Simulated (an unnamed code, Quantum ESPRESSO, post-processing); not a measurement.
# Calculated records

C2 in line between two Rh chains: ballistic transmission. The cell holds 16 atoms: 14 Rh and 2 C. Cell: a = 7.500 Å, b = 7.500 Å, c = 34.671 Å, α = 90.0°, β = 90.0°, γ = 90.0°. Regions: left lead, 7 atoms (7 Rh); channel, 2 atoms (2 C); right lead, 7 atoms (7 Rh). Vacuum lies along a and b. The structure is stacked along c, and the current runs across the ab planes. The calculation used plane-wave DFT, PBE, GBRV ultrasoft pseudopotentials (and 3 further levels or steps) in Quantum ESPRESSO 7.5, the unnamed code and post-processing, with cutoff 34 Ry, smearing, Marzari-Vanderbilt smearing, smearing width 0.01 Ry, SCF threshold 1.00e-7 Ry, gbrv-pbe-1.5 potentials, 1×1×3 k-mesh, mpi ranks 4, pools 1, omp threads 1 in one of its runs. The conductance from T at the Fermi level, a cell (G₀ = 2e²/h) is 2.33 G₀. The lead channels per spin are 4.00 and the the same conductance by the unnamed code is 2.33 G₀. The junction conducts 2.33 G₀ a cell at the Fermi level (PBE, GBRV ultrasoft). At the Fermi level the junction passes 58 % of what the leads offer. pwcond's lead, cut out of the junction cell, has fewer channels than the unnamed code's near 0.7 and -1.8 eV, so its T is in doubt there. The geometry is as built, not relaxed, and the leads are short. The chain ran without spin polarisation; chains of d metals can be magnetic.

Wall times in the study that this comes from, which may hold more runs than are used here (PBE, Rh7C, 16 atoms), on shared hosts:

| program | run | k-mesh | cutoff | hardware | wall time |
| --- | --- | --- | --- | --- | --- |
| unnamed code | SCF and transmission | 1×1×4 | 420 eV | 4 threads of Arm Neoverse V2 | 42 s |

Each time is that of one step. Some steps read the files of earlier runs, which need not all be listed here.

[Hosts, paths, dates, database ids (printed as entryN), source tags and the programs' standing remarks are cut or masked in the printed files.]

[Maps of the electrostatic potential energy from the unnamed code leave out the sawtooth potential of an applied field or a dipole correction, so their vacuum need not be flat; planar profiles and work functions include it.]
